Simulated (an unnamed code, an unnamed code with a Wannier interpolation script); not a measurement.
# MoSO (2H monolayer (Janus)): what limits a Wannier interpolation of GW, part 2 of 2

How do the Wannier model and the GW settings move the interpolated bands of MoSO (2H monolayer (Janus))?

unnamed code; maximally localised Wannier functions, PBE, plane waves, PAW. Known limits of the many-body steps: not at the basis limit; no spin-orbit coupling.

So far. Step 3 (Wannier model on 12×12×1): Near the gap the model misses directly solved bands by 0.2 meV r.m.s. and by 1 meV at most in the window tested. This tests the starting bands, not the corrections carried with them.

## (5) G0W0: 12×12×1 mesh, 364 empty bands, screening to 80 eV

G0W0 replaces the xc potential by the self-energy, built once from these orbitals. Only a window of levels is corrected, while the sums run over the empty bands that the input names.

This step: G0W0 on PBE, plane waves, PAW.

input.yaml

```yaml
crystal:
  lattice:
    - [3.0000207014, 0.0, 0.0]
    - [-1.5000103507, 2.5980941393, 0.0]
    - [0.0, 0.0, 28.8]
  atoms:
    - { symbol: Mo, position: [0.3333333333, 0.6666666667, 0.5083344831] }
    - { symbol: O, position: [0.6666666667, 0.3333333333, 0.5482179955] }
    - { symbol: S, position: [0.6666666667, 0.3333333333, 0.4517820045] }
  periodic: [true, true, false]
kpoints:
  mp_grid: { grid: [12, 12, 1] }
hamiltonian:
  xc: pbe
scf:
  occupations: { method: fixed }
gw:
  n_empty_bands: 364
  ecut_chi: 80.0
  qp_bands: [v7, c4]
  screening: { model: contour_deformation }
```

Launch:

```sh
dft run input.yaml --threads 4 --pin off --max-ram 18432MiB --backend cpu --events-out ev --progress --plain --runs-dir out
```

Numbers of over 12 decimals in the logs are rounded to 6 here.

The log of the run:

```text
[...]
Crystal: 3 atoms, lattice volume = 224.477 Å³
Basis set: ecut = 420 eV, 4249 PW (Γ)
Bands: 17, of which v1, the nominal top of the filled ones, is band 13 counted from 1 (12 counted from 0)
Symmetry: 6 space group operations
[...]
k-points: 19 of 144 (time reversal used)
[...]
1     7    -12.3944   -21.8385     5.1471   -16.5050  0.5927   -12.5817   -12.5807  root ?
[...]
18    14     -4.7102   -16.6081    -3.6689   -21.1118  0.7158    -3.8558    -3.8754  root
    18    15     -3.0244   -14.0562    -4.5093   -19.4429  0.7077    -2.1164    -2.1470  root
    18    16     -2.5173   -17.0662    -5.1521   -23.1123  0.6655    -1.5813    -1.6233  root
    18    17     -1.8238   -15.3636    -5.6512   -21.8546  0.6685    -0.9544    -0.9840  root
[key lines of the parts left out:]
SCF converged after 9 iterations
Free energy (F): -6426.954067 eV
Fermi energy:    -5.797641 eV
```

The job ended after 42 min (4 threads of Arm Neoverse V1, shared host; peak memory 2.7 GiB).

The G0W0 gap on the mesh is 1.882 eV.

## (6) G0W0: 6×6×1 mesh, 364 empty bands, screening to 80 eV

Changes to input.yaml since step 5:

```diff
@@ -11,3 +11,3 @@
 kpoints:
-  mp_grid: { grid: [12, 12, 1] }
+  mp_grid: { grid: [6, 6, 1] }
 hamiltonian:
```

The log of the run:

```text
[...]
Crystal: 3 atoms, lattice volume = 224.477 Å³
Basis set: ecut = 420 eV, 4249 PW (Γ)
Bands: 17, of which v1, the nominal top of the filled ones, is band 13 counted from 1 (12 counted from 0)
Symmetry: 6 space group operations
[...]
k-points: 7 of 36 (time reversal used)
[...]
0    14     -3.7561   -16.6824    -4.0784   -21.7045  0.7086    -2.7815    -2.8124  root
[...]
6    14     -4.7092   -16.5340    -3.7417   -21.1116  0.7138    -3.8522    -3.8733  root
     6    15     -3.0232   -14.0634    -4.5138   -19.4430  0.7060    -2.1289    -2.1574  root
     6    16     -2.5159   -17.0673    -5.1520   -23.1128  0.6689    -1.5756    -1.6224  root
     6    17     -1.8226   -15.3696    -5.6499   -21.8539  0.6686    -0.9565    -0.9883  root
[key lines of the parts left out:]
SCF converged after 9 iterations
Free energy (F): -6426.954445 eV
Fermi energy:    -5.797110 eV
```

The job ended after 3.1 min (4 threads; peak memory 2.7 GiB; 12 min of CPU time).

The G0W0 gap on the mesh is 1.881 eV.

## (7) G0W0: 12×12×1 mesh, 169 empty bands, screening to 48 eV, plasmon pole

input.yaml, the sections that differ from step 6:

```yaml
kpoints:
  mp_grid: { grid: [12, 12, 1] }
gw:
  n_empty_bands: 169
  ecut_chi: 48
  qp_bands: [v7, c4]
  screening: { model: godby_needs }
# crystal, hamiltonian, scf: as in step 6
```

The log of the run:

```text
[...]
Crystal: 3 atoms, lattice volume = 224.477 Å³
Basis set: ecut = 420 eV, 4249 PW (Γ)
Bands: 17, of which v1, the nominal top of the filled ones, is band 13 counted from 1 (12 counted from 0)
Symmetry: 6 space group operations
[...]
k-points: 19 of 144 (time reversal used)
[...]
0    14     -3.7571   -16.7117    -3.6659   -21.7045  0.7791    -2.4190    -2.4302  root
[...]
18    14     -4.7102   -16.6081    -3.2859   -21.1118  0.7838    -3.4842    -3.4924  root
    18    15     -3.0244   -14.0562    -4.1397   -19.4429  0.7841    -1.7661    -1.7774  root
    18    16     -2.5173   -17.0662    -4.5777   -23.1123  0.7738    -1.0322    -1.0489  root
    18    17     -1.8238   -15.3636    -5.0836   -21.8546  0.7777    -0.4004    -0.4164  root
[key lines of the parts left out:]
SCF converged after 9 iterations
Free energy (F): -6426.954067 eV
Fermi energy:    -5.797641 eV
```

The job ended after 7.5 min (4 threads; peak memory 1.3 GiB; 29 min of CPU time).

The G0W0 gap on the mesh is 2.045 eV.

## (8) Interpolated results

Times are wall times on 4 threads of Arm Neoverse V1, shared host, good to a factor of about two.

```csv
GW mesh,empty bands,cutoff (eV),frequency,gap on mesh (eV),gap over zone (eV),direct gap (eV),valence width (eV),GW time
12×12×1,364,80,contour deformation,1.882,1.882,2.940,7.332,42 min
6×6×1,364,80,contour deformation,1.881,1.881,2.925,7.341,3.1 min
12×12×1,169,48,plasmon pole,2.045,2.045,3.099,7.681,7.5 min
```

## (9) Outcome

| Item | Value |
| --- | --- |
| 12×12×1 mesh, 364 empty bands, screening to 80 eV | 1.88 eV |
| 6×6×1 mesh, 364 empty bands, screening to 80 eV | 1.88 eV |
| 12×12×1 mesh, 169 empty bands, screening to 48 eV, plasmon pole | 2.04 eV |

In words: The largest change, +0.16 eV in the gap over the zone, comes with 12×12×1 mesh, 169 empty bands, screening to 48 eV, plasmon pole. The first run is a reference, not a converged one, and where a row moves several settings no single cause can be named. Rows on another GW mesh add that mesh's corrections to the bands of the one model. Coarser Wannier mesh (12×12×1): the miss near the gap goes from under 1 (the model on 24×24×1) to under 1 meV and the total spread from 14.9 to 14.7 Å². With 6×6×1 mesh, 364 empty bands, screening to 80 eV the gap over the zone moves by −0.001 eV and that on the mesh by −0.001 eV. With 12×12×1 mesh, 169 empty bands, screening to 48 eV, plasmon pole the gap over the zone moves by +0.16 eV and that on the mesh by +0.16 eV. Gaps over the zone and on the mesh differ where an edge lies off the mesh, or where a GW run starts from another density: the starting gap over the zone is 1.087 eV, on the GW meshes it is 1.087 eV and 1.088 eV. The many-body steps are scalar-relativistic: spin-orbit coupling is not in them.

[Paths, hosts, dates, memory and timing lines, banners, echoed tables and standing remarks are left out of the program output.]

[Logs are printed without paths, hosts, clocks, repeated set-up lines and the standing remarks that a program may print on its own settings, such as how far it seeks lower states.]

[Runs of the session that timed out or met a known fault of the program may be left out.]

[Hosts, paths, dates, database ids (printed as entryN), source tags and the programs' standing remarks are cut or masked in the printed files.]
